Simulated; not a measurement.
# La3In (Pm-3m): electron–phonon coupling and resistivity

Aim: how strongly do electrons couple to phonons in La3In (Pm-3m), and what resistivity does that give?

Main program and level: unnamed code; DFT PBEsol, scalar-relativistic, plane waves, PAW.

### Step 1. Set-up

Symmetry: Pm-3m, No. 221, cubic system. Conventional cell: a = 5.110 Å, b = 5.110 Å, c = 5.110 Å, α = 90.00°, β = 90.00°, γ = 90.00°. La has 8 La at 3.61 Å and 4 In at 3.61 Å nearest. Nearest to In lie 12 La at 3.61 Å. Farther neighbours are not listed.

### Step 2. Relaxing cell and atoms

The structure is brought to rest under this functional.

input.yaml

```yaml
crystal:
  lattice:
    - [5.11, 0.0, 0.0]
    - [0.0, 5.11, 0.0]
    - [0.0, 0.0, 5.11]
  atoms:
    - { symbol: La, position: [0.0, 0.5, 0.5] }
    - { symbol: La, position: [0.5, 0.0, 0.5] }
    - { symbol: La, position: [0.5, 0.5, 0.0] }
    - { symbol: In, position: [0.0, 0.0, 0.0] }
kpoints:
  mp_grid: { grid: [6, 6, 6] }
hamiltonian:
  xc: pbesol
scf:
  occupations: { method: gaussian, width: 0.1 }
output:
  forces: true
  stress: true
  eigenvalues: true
relax:
  adjacent_minimum: "off"
  f_tol: 0.005
  max_steps: 80
  cell: { stress_tol: 0.05 }
```

Command:

```sh
> dft run input.yaml --threads 8 --pin off --max-ram 16384MiB --backend cpu --events-out ev --progress --plain --runs-dir out
```

Numbers of over 12 decimals in the logs are rounded to 6 here.

What it wrote:

```text
Engine: dft, aarch64-unknown-linux-gnu
Pseudopotentials: kind: paw
Pseudopotential: La, paw, valence charge 11, recommended cutoff 420 eV (normal), La.paw
Pseudopotential: In, paw, valence charge 13, recommended cutoff 420 eV (normal), In.paw
Functional definition: PBEsol
  exchange = pbesol_x
  correlation = pbesol_c
Crystal: 4 atoms, lattice volume = 133.433 Å³
Basis set: ecut = 420 eV, 2553 PW (Γ), exchange–correlation on 72×72×72 points (8 copies of the dense FFT grid, shifted against one another)
Bands: 28, of which v1, the nominal top of the filled ones, is band 23 counted from 1 (22 counted from 0)
Symmetry: 48 space group operations
Space group: Pm-3m (ITA 221), of the structure as read, at distance tolerance 5.1e-5 Å
k-points: 20 of 216
Non-local potential: La, projectors of the file, l = 0: 3, l = 1: 2, l = 2: 2, l = 3: 3
Non-local potential: In, projectors of the file, l = 0: 2, l = 1: 2, l = 2: 2, l = 3: 2
PAW form: soft (Blöchl's): semilocal exchange-correlation on the pseudo side does not see the compensation charge
PAW frozen core: La, regenerated for the run's functional, and the local potential with it (the file was generated under x = pbe(κ = 0.804, μ = 0.219515), c = pbe(β = 0.066725))
PAW frozen core: In, regenerated for the run's functional, and the local potential with it (the file was generated under x = pbe(κ = 0.804, μ = 0.219515), c = pbe(β = 0.066725))
PAW one-centre angular grid: La, 590 points (default); XC on 64 Gauss nodes
PAW one-centre angular grid: In, 590 points (default); XC on 64 Gauss nodes
Initial density: superposition of atomic densities (neutral atoms: chi_scale 0, normalization atom), corrected by the library's trained network
Initial wavefunctions: pseudopotential atomic-orbital guess
Functional: x = pbesol(κ = 0.804, μ = 0.123457), c = pbesol(β = 0.046)
SCF iter   1: F=—  HF=-24010.451400 eV  |F-HF|=—  |Δ(HF+E_count)|=         —  Δρ=4.41e-3  dr2=5.73e-2  ethr=1.77e-3  ⟨swp⟩=5.3  Hψ=2491  notcnv=0
preconditioner: auto → Kerker (q_TF=auto, 2.285 Å⁻¹)  [metal: Δε(μ)=0.070 eV  Ē_g=12.027 eV  σ=0.100 eV  W_gap=0.35  n_scr=26 (ndim 8)  ℏωp=20.3 eV  f_vac=0.000  D(μ)=6.35/eV (n_scr^D=56)]
SCF iter   2: F=—  HF=-24010.441421 eV  |F-HF|=—  |Δ(HF+E_count)|=   9.98e-3  Δρ=2.79e-3  dr2=2.40e-2  ethr=1.25e-4  ⟨swp⟩=1.2  Hψ=748  notcnv=0
SCF iter   3: F=—  HF=-24010.436501 eV  |F-HF|=—  |Δ(HF+E_count)|=   4.92e-3  Δρ=6.23e-4  dr2=4.79e-4  ethr=5.21e-5  ⟨swp⟩=2.2  Hψ=859  notcnv=0  defer=1
SCF iter   4: F=—  HF=-24010.436405 eV  |F-HF|=—  |Δ(HF+E_count)|=   9.63e-5  Δρ=1.96e-4  dr2=6.43e-5  ethr=1.04e-6  ⟨swp⟩=2.0  Hψ=927  notcnv=0  defer=1
SCF iter   5: F=—  HF=-24010.436418 eV  |F-HF|=—  |Δ(HF+E_count)|=   1.32e-5  Δρ=5.34e-5  dr2=5.46e-6  ethr=1.40e-7  ⟨swp⟩=2.0  Hψ=731  notcnv=0  defer=1
SCF iter   6: F=—  HF=-24010.436417 eV  |F-HF|=—  |Δ(HF+E_count)|=   4.92e-7  Δρ=1.69e-5  dr2=1.83e-7  ethr=1.19e-8  ⟨swp⟩=2.0  Hψ=847  notcnv=0  defer=1
SCF iter   7: F=-24010.436417 eV  HF=-24010.436417 eV  |F-HF|=1.79e-9  |Δ(HF+E_count)|=   3.40e-8  Δρ=2.56e-6  dr2=5.99e-9  ethr=2.17e-10  ⟨swp⟩=9.5  Hψ=2740  notcnv=0
SCF 1 converged in 7 iterations: F = -24010.436417 eV  dr2 = 5.99e-9
  greatest PAW one-centre occupation: 0.980 electrons in one spin orbital (limit 2), on the In atom at site 3 (counted from 0), in its partial waves of l = 2
relax step   1: F+E_penalty+E_count = -24010.43641732 eV  Δ(F+E_penalty+E_count) = +0.000e0 eV  max|allowed force component| = 1.288e-29 eV/Å  Δτ_max = 0.0000 Å  P = -3.226 GPa  Ω = 133.433 Å³  (7 SCF iters, dr2 threshold 1.00e-7 eV, accepted)
Crystal: 4 atoms, lattice volume = 121.943 Å³
Basis set: ecut = 420 eV, 2373 PW (Γ), exchange–correlation on 72×72×72 points (8 copies of the dense FFT grid, shifted against one another)
Initial density: handed on by an earlier stage of this run
Initial wavefunctions: those handed on with the density
iter 1 solved again at ethr=2.01e-4 eV; its pass at ethr=3.10e-3 eV (dr2=9.24e-2 eV) is discarded
SCF iter   1: F=—  HF=-24010.587841 eV  |F-HF|=—  |Δ(HF+E_count)|=         —  Δρ=5.20e-3  dr2=9.46e-2  ethr=2.01e-4  ⟨swp⟩=2.0  Hψ=3818  notcnv=0
preconditioner: auto → Kerker (q_TF=auto, 2.319 Å⁻¹)  [metal: Δε(μ)=0.037 eV  Ē_g=12.006 eV  σ=0.100 eV  W_gap=0.20  n_scr=26 (ndim 8)  ℏωp=21.3 eV  f_vac=0.000  D(μ)=4.84/eV (n_scr^D=32)]
SCF iter   2: F=—  HF=-24010.568074 eV  |F-HF|=—  |Δ(HF+E_count)|=   1.98e-2  Δρ=2.93e-3  dr2=3.24e-2  ethr=2.01e-4  ⟨swp⟩=2.0  Hψ=713  notcnv=0
SCF iter   3: F=—  HF=-24010.557928 eV  |F-HF|=—  |Δ(HF+E_count)|=   1.01e-2  Δρ=4.12e-4  dr2=5.50e-4  ethr=7.05e-5  ⟨swp⟩=2.0  Hψ=774  notcnv=0
SCF iter   4: F=—  HF=-24010.557849 eV  |F-HF|=—  |Δ(HF+E_count)|=   7.87e-5  Δρ=1.60e-4  dr2=2.32e-5  ethr=1.19e-6  ⟨swp⟩=2.0  Hψ=790  notcnv=0
SCF iter   5: F=—  HF=-24010.557837 eV  |F-HF|=—  |Δ(HF+E_count)|=   1.24e-5  Δρ=2.40e-5  dr2=1.17e-6  ethr=5.04e-8  ⟨swp⟩=2.5  Hψ=887  notcnv=0
SCF iter   6: F=-24010.557837 eV  HF=-24010.557837 eV  |F-HF|=2.51e-8  |Δ(HF+E_count)|=   1.86e-7  Δρ=7.13e-6  dr2=6.98e-8  ethr=8.70e-10  ⟨swp⟩=9.2  Hψ=3036  notcnv=0
SCF 2 converged in 6 iterations: F = -24010.557837 eV  dr2 = 6.98e-8
  greatest PAW one-centre occupation: 0.979 electrons in one spin orbital (limit 2), on the In atom at site 3 (counted from 0), in its partial waves of l = 2
relax step   2: F+E_penalty+E_count = -24010.55783683 eV  Δ(F+E_penalty+E_count) = -1.214e-1 eV  max|allowed force component| = 2.071e-30 eV/Å  Δτ_max = 0.0000 Å  P = +0.128 GPa  Ω = 121.943 Å³  energy of the carried Pulay correction = +6.254e-4 eV  (6 SCF iters, dr2 threshold 4.00e-7 eV, accepted)
Crystal: 4 atoms, lattice volume = 122.347 Å³
iter 1 solved again at ethr=2.49e-7 eV; its pass at ethr=3.10e-3 eV (dr2=1.15e-4 eV) is discarded
SCF iter   1: F=—  HF=-24010.558005 eV  |F-HF|=—  |Δ(HF+E_count)|=         —  Δρ=2.06e-4  dr2=1.43e-4  ethr=2.49e-7  ⟨swp⟩=2.2  Hψ=3657  notcnv=0
preconditioner: auto → Kerker (q_TF=auto, 2.318 Å⁻¹)  [metal: Δε(μ)=0.046 eV  Ē_g=12.125 eV  σ=0.100 eV  W_gap=0.24  n_scr=26 (ndim 8)  ℏωp=21.2 eV  f_vac=0.000  D(μ)=5.01/eV (n_scr^D=32)]
SCF iter   2: F=—  HF=-24010.557975 eV  |F-HF|=—  |Δ(HF+E_count)|=   2.97e-5  Δρ=1.15e-4  dr2=4.86e-5  ethr=2.49e-7  ⟨swp⟩=2.0  Hψ=584  notcnv=0
SCF iter   3: F=—  HF=-24010.557958 eV  |F-HF|=—  |Δ(HF+E_count)|=   1.69e-5  Δρ=1.73e-5  dr2=8.56e-7  ethr=1.06e-7  ⟨swp⟩=2.0  Hψ=679  notcnv=0
SCF iter   4: F=—  HF=-24010.557951 eV  |F-HF|=—  |Δ(HF+E_count)|=   7.23e-6  Δρ=6.14e-6  dr2=3.48e-8  ethr=8.97e-11  ⟨swp⟩=5.6  Hψ=3374  notcnv=0
SCF iter   5: F=-24010.557951 eV  HF=-24010.557951 eV  |F-HF|=4.95e-10  |Δ(HF+E_count)|=   5.99e-9  Δρ=9.87e-7  dr2=1.60e-9  ethr=7.55e-11  ⟨swp⟩=3.0  Hψ=2053  notcnv=0
SCF 3 converged in 5 iterations: F = -24010.557951 eV  dr2 = 1.60e-9
relax step   3: F+E_penalty+E_count = -24010.55795108 eV  Δ(F+E_penalty+E_count) = -1.143e-4 eV  max|allowed force component| = 1.627e-30 eV/Å  Δτ_max = 0.0000 Å  P = -0.019 GPa  Ω = 122.347 Å³  energy of the carried Pulay correction = +6.025e-4 eV  (5 SCF iters, dr2 threshold 4.12e-8 eV, accepted)
Initial wavefunctions: pseudopotential atomic-orbital guess (no wavefunctions were taken with the density)
iter 1 solved again at ethr=7.13e-8 eV; its pass at ethr=3.10e-3 eV (dr2=3.28e-5 eV) is discarded
SCF iter   1: F=—  HF=-24010.557336 eV  |F-HF|=—  |Δ(HF+E_count)|=         —  Δρ=6.46e-5  dr2=9.01e-7  ethr=7.13e-8  ⟨swp⟩=4.2  Hψ=4389  notcnv=0
preconditioner: auto → Kerker (q_TF=auto, 2.318 Å⁻¹)  [metal: Δε(μ)=0.045 eV  Ē_g=12.121 eV  σ=0.100 eV  W_gap=0.24  n_scr=26 (ndim 8)  ℏωp=21.2 eV  f_vac=0.000  D(μ)=5.00/eV (n_scr^D=32)]
SCF iter   2: F=—  HF=-24010.557335 eV  |F-HF|=—  |Δ(HF+E_count)|=   4.03e-7  Δρ=3.17e-5  dr2=2.17e-7  ethr=1.96e-9  ⟨swp⟩=2.0  Hψ=698  notcnv=0
SCF iter   3: F=—  HF=-24010.557335 eV  |F-HF|=—  |Δ(HF+E_count)|=   1.22e-7  Δρ=6.87e-6  dr2=1.93e-8  ethr=4.71e-10  ⟨swp⟩=2.0  Hψ=704  notcnv=0
SCF iter   4: F=—  HF=-24010.557335 eV  |F-HF|=—  |Δ(HF+E_count)|=  3.27e-10  Δρ=3.50e-7  dr2=8.82e-11  ethr=4.19e-11  ⟨swp⟩=2.0  Hψ=933  notcnv=0
SCF iter   5: F=-24010.557335 eV  HF=-24010.557335 eV  |F-HF|=1.09e-11  |Δ(HF+E_count)|=  9.82e-11  Δρ=7.53e-8  dr2=5.07e-12  ethr=1.00e-12  ⟨swp⟩=6.8  Hψ=2620  notcnv=0
SCF 4 converged in 5 iterations: F = -24010.557335 eV  dr2 = 5.07e-12
relax step   4: F+E_penalty+E_count = -24010.55733541 eV  Δ(F+E_penalty+E_count) = +6.157e-4 eV  max|allowed force component| = 2.219e-30 eV/Å  Δτ_max = 0.0000 Å  P = -0.018 GPa  Ω = 122.347 Å³  stress off target by 1.84e-2 GPa  SCF on the basis re-selected at this cell (its energy is not comparable with the rows above)  (5 SCF iters)
basis re-selected at this cell: Δ(F+E_penalty+E_count) = +6.157e-4 eV, ΔP = +0.001 GPa vs the last step (what re-selecting the basis moved, of the pressure what is left beyond the Pulay correction that the steps carried, after the strain that the cell walked since its last selection, with what the two solves' SCF thresholds leave and, on support functions, any second-order correction that the steps lacked; it is no m [...]
SCF converged after 5 iterations
Free energy (F): -24010.557335 eV
Harris-Foulkes:  -24010.557335 eV  (|F-HF|=1.09e-11)
Internal energy: -24010.532336 eV  (E = F + TS)
E sigma→0 (E₀):  -24010.544836 eV
Entropy (-TS):   -0.024999 eV (-6.250 meV/atom)
Fermi energy:    12.134569 eV
--- Per-component energies (eV) ---
  E_band       = -85.516573
  E_kinetic    = 827.767946
  E_local      = -2007.238489  (includes V_loc(G=0)·N_el)
  E_nonlocal   = 655.969801
  E_hartree    = 738.957864
  E_xc         = -631.856872
  E_vxc        = -546.079566  (∫ρ·V_xc dr)
  E_paw        = -20067.522000  (= ΣΔE_a)
  E_vpaw       = -493.852005  (= ΣTr[D̂ρ^β])
  E_aug_tail   = 0.000025  (compensation charges beyond the density's cutoff)
  E_ewald      = -3527.355042
  E_core_change = 0.744431  (= ΣΔE_core)
  E_smearing   = -0.024999  (= −TS)
  E_closure    = 0.000000  (closes the sum)
  Σ components = -24010.557335   (vs F -24010.557335, Δ=0.00e0)
--- Forces (eV/Å), atoms counted from 1 ---
  atom   1  La     0.00000000     0.00000000     0.00000000
  atom   2  La    -0.00000000    -0.00000000     0.00000000
  atom   3  La    -0.00000000     0.00000000     0.00000000
  atom   4  In    -0.00000000    -0.00000000    -0.00000000
  max |Σ_I F_I| component: 3.94e-30 eV/Å
--- Stress (GPa, compression-positive) ---
       -0.018446       0.000000       0.000000
        0.000000      -0.018446      -0.000000
        0.000000      -0.000000      -0.018446
  P = ⅓ Tr σ = -0.0184 GPa (-0.184 kbar)
--- Band table (eV; the first three rows and the last of 20) ---
  k-point 0: bands = [... 19 lower, 11.1848, 11.1848, 11.2054, 11.2054, 11.2054, 13.0120, 13.0120, 13.0120, ... 1 higher]
  k-point 1: bands = [... 19 lower, 10.9214, 11.2700, 11.3074, 11.3074, 11.4700, 12.8781, 12.9291, 12.9291, ... 1 higher]
  k-point 2: bands = [... 19 lower, 10.4482, 11.4020, 11.4020, 11.4207, 12.2142, 13.0770, 13.0770, 13.1086, ... 1 higher]
  k-point 19: bands = [... 19 lower, 11.0449, 11.0449, 12.5253, 12.5253, 12.5253, 13.4433, 13.6034, 13.6034, ... 1 higher]
--- Relaxed structure (3 steps of the walk, 3 accepted, 1 SCFs on fresh bases) ---
  F+E_penalty+E_count = -24010.55733541 eV   max|allowed force component| = 2.219e-30 eV/Å   (the final SCF, on the basis selected at the relaxed cell)
  cell:  # Å, volume = 122.3467 Å³
    - [4.964370, 0, 0]
    - [0, 4.964370, 0]
    - [0, 0, 4.964370]
  atoms:
    - { symbol: La, position: [0, 0.5, 0.5] }
    - { symbol: La, position: [0.5, 0, 0.5] }
    - { symbol: La, position: [0.5, 0.5, 0] }
    - { symbol: In, position: [0, 0, 0] }
```

The job ended after 3 s (8 threads of Arm Neoverse V2, shared host; peak memory 0.62 GiB; 20 s of CPU time).

Step by step:

```tsv
step	energy less that of the first step (eV)	largest force component (eV/Å)	pressure (GPa)	volume (Å³)
1	0.0000	0.0000	-3.23	133.43
2	-0.1214	0.0000	0.13	121.94
3	-0.1215	0.0000	-0.02	122.35
4*	-0.1209	0.0000	-0.02	122.35
```

Relaxation steps marked * repeat the geometry before them on a plane-wave basis chosen anew for their cell, so energy and pressure can jump there.

Forces are held to the 48 operations that the run works with; a distortion that breaks them can't arise in this run.

```tsv
conventional cell, symmetrised	before	after	change
a (Å)	5.110	4.964	-2.8 %
b (Å)	5.110	4.964	-2.8 %
c (Å)	5.110	4.964	-2.8 %
volume (Å³/atom)	33.36	30.59	-8.3 %
```

The relaxed structure:

```xyz
4
Lattice="4.9644 0.0000 0.0000 0.0000 4.9644 0.0000 0.0000 0.0000 4.9644" Properties=species:S:1:pos:R:3 pbc="T T T"
La    0.0000    2.4822    2.4822
La    2.4822    0.0000    2.4822
La    2.4822    2.4822    0.0000
In    0.0000    0.0000    0.0000
```

This step gave:

| Quantity | Value |
| --- | --- |
| pressure | -0.01845 GPa |
| volume per atom | 30.59 Å³ |
| metallic on mesh | yes |
| gap on the k-mesh | 0 eV |

The largest force is now zero by symmetry and the largest stress component 0.018 GPa.

### Step 3. Relaxing cell and atoms

The relaxation is repeated from the new cell as a check.

input.yaml, the sections that differ from step 2:

```yaml
crystal:
  lattice:
    - [4.9643697592, 0.0, 0.0]
    - [0.0, 4.9643697592, 0.0]
    - [0.0, 0.0, 4.9643697592]
  atoms:
    - { symbol: La, position: [0.0, 0.5, 0.5] }
    - { symbol: La, position: [0.5, 0.0, 0.5] }
    - { symbol: La, position: [0.5, 0.5, 0.0] }
    - { symbol: In, position: [0.0, 0.0, 0.0] }
output:
  forces: true
  stress: true
  eigenvalues: true
  write_density: true
  write_potential: true
  elf: true
  volumetric_format: npy
# kpoints, hamiltonian, scf, relax: as in step 2
```

What it wrote:

```text
[the first part of the log is left out]
  E_aug_tail   = 0.000025  (compensation charges beyond the density's cutoff)
  E_ewald      = -3527.355042
  E_core_change = 0.744431  (= ΣΔE_core)
  E_smearing   = -0.024999  (= −TS)
  E_closure    = 0.000000  (closes the sum)
  Σ components = -24010.557335   (vs F -24010.557335, Δ=0.00e0)
[...]
--- Stress (GPa, compression-positive) ---
       -0.018443       0.000000       0.000000
        0.000000      -0.018443       0.000000
        0.000000       0.000000      -0.018443
  P = ⅓ Tr σ = -0.0184 GPa (-0.184 kbar)
--- Band table (eV; the first three rows and the last of 20) ---
[...]
--- Relaxed structure (1 steps of the walk, 1 accepted, 1 SCFs on fresh bases) ---
[...]
cell:  # Å, volume = 122.3467 Å³
    - [4.9643697592, 0.0, 0.0]
    - [0.0, 4.9643697592, 0.0]
    - [0.0, 0.0, 4.9643697592]
  atoms:
    - { symbol: La, position: [0.0, 0.5, 0.5] }
    - { symbol: La, position: [0.5, 0.0, 0.5] }
    - { symbol: La, position: [0.5, 0.5, 0.0] }
    - { symbol: In, position: [0.0, 0.0, 0.0] }
```

The job ended after 1.6 s (8 threads; peak memory 0.61 GiB; 10 s of CPU time).

Little changed from the start: no atom moved by 0.005 Å and no cell edge by 0.1 %.

Numbers from this step:

| Property | Result |
| --- | --- |
| pressure | -0.01844 GPa |

ELF in the ac plane at fractional y = 0.000, with atoms of La and In within 0.2 Å of it. It is the smooth field of the valence electrons, not physical close to the nuclei.

Ten even steps from '_' (0.00) to '@' (0.82), each cell a mean:
```
__..----++++====++++==--::__
::::----==--::::::====----::
------==--::......::--==----
======::::--++**++::::--====
++++--::==%%@@@@@@##::::==++
++==::::##@@##++%%@@++..::++
++--..--%%@@::__++@@**..::==
++--..::%%@@==::##@@++..::==
++==::::**@@@@@@@@%%--::--++
++++==::::**%%%%##==::--==++
----==--::::::--::::::==----
::----====::....::--==------
__..----++==----==++==--::..
____::--++++++++++++==--::__
```
Columns run along a (5.0 Å), rows up along c (5.0 Å). Atoms in or near the plane, at fractional coordinates: La at (0.50, 0.50), In at (0.00, 0.00).

Valence density in the ac plane at fractional y = 0.000, with atoms of La and In within 0.2 Å of it. It is the smooth field of the valence electrons, not physical close to the nuclei.

Values in e/Å³, 14 rows by 14 columns, each cell a mean:
```
 9  5  1  0  0  0  0  0  0  0  0  1  2  7
 3  2  1  0  0  0  0  0  0  0  0  0  1  2
 1  0  0  0  0  0  0  0  0  0  0  0  0  1
 0  0  0  0  0  0  0  0  0  0  0  0  0  0
 0  0  0  0  0  1  1  1  1  1  0  0  0  0
 0  0  0  0  1  1  2  2  2  1  0  0  0  0
 0  0  0  0  1  2  1  1  2  1  0  0  0  0
 0  0  0  0  1  2  2  1  2  1  0  0  0  0
 0  0  0  0  0  1  2  2  1  1  0  0  0  0
 0  0  0  0  0  0  1  1  1  0  0  0  0  0
 0  0  0  0  0  0  0  0  0  0  0  0  0  0
 2  1  0  0  0  0  0  0  0  0  0  0  1  1
 6  3  1  0  0  0  0  0  0  0  0  0  2  5
11  6  2  0  0  0  0  0  0  0  0  1  3  9
```
Columns run along a (5.0 Å), rows up along c (5.0 Å). Atoms in or near the plane, at fractional coordinates: La at (0.50, 0.50), In at (0.00, 0.00).

Electrostatic potential energy in the ac plane at fractional y = 0.000, with atoms of La and In within 0.2 Å of it. With pseudopotentials it is smooth inside the atoms' cores, unlike the true potential.

Ten even steps from '0' (-33 eV) to '9' (15 eV), each cell a mean:
```
01489999999620
23699999999852
67899988999986
99998876789999
99997521368999
99986100037999
99984035016899
99985013027899
99987200158999
99998754678999
88999888899998
35799999999864
01589999999731
00389999999620
```
Columns run along a (5.0 Å; values clipped at the 3rd and 97th percentile), rows up along c (5.0 Å). Atoms in or near the plane, at fractional coordinates: La at (0.50, 0.50), In at (0.00, 0.00).

The largest force is now zero by symmetry and the largest stress component 0.018 GPa, small enough for phonons.

(Part 1 of 3 ends here.)

[Logs are printed without paths, hosts, clocks, repeated set-up lines and the standing remarks that a program may print on its own settings, such as how far it seeks lower states.]

[Hosts, paths, dates, database ids (printed as entryN), source tags and the programs' standing remarks are cut or masked in the printed files.]
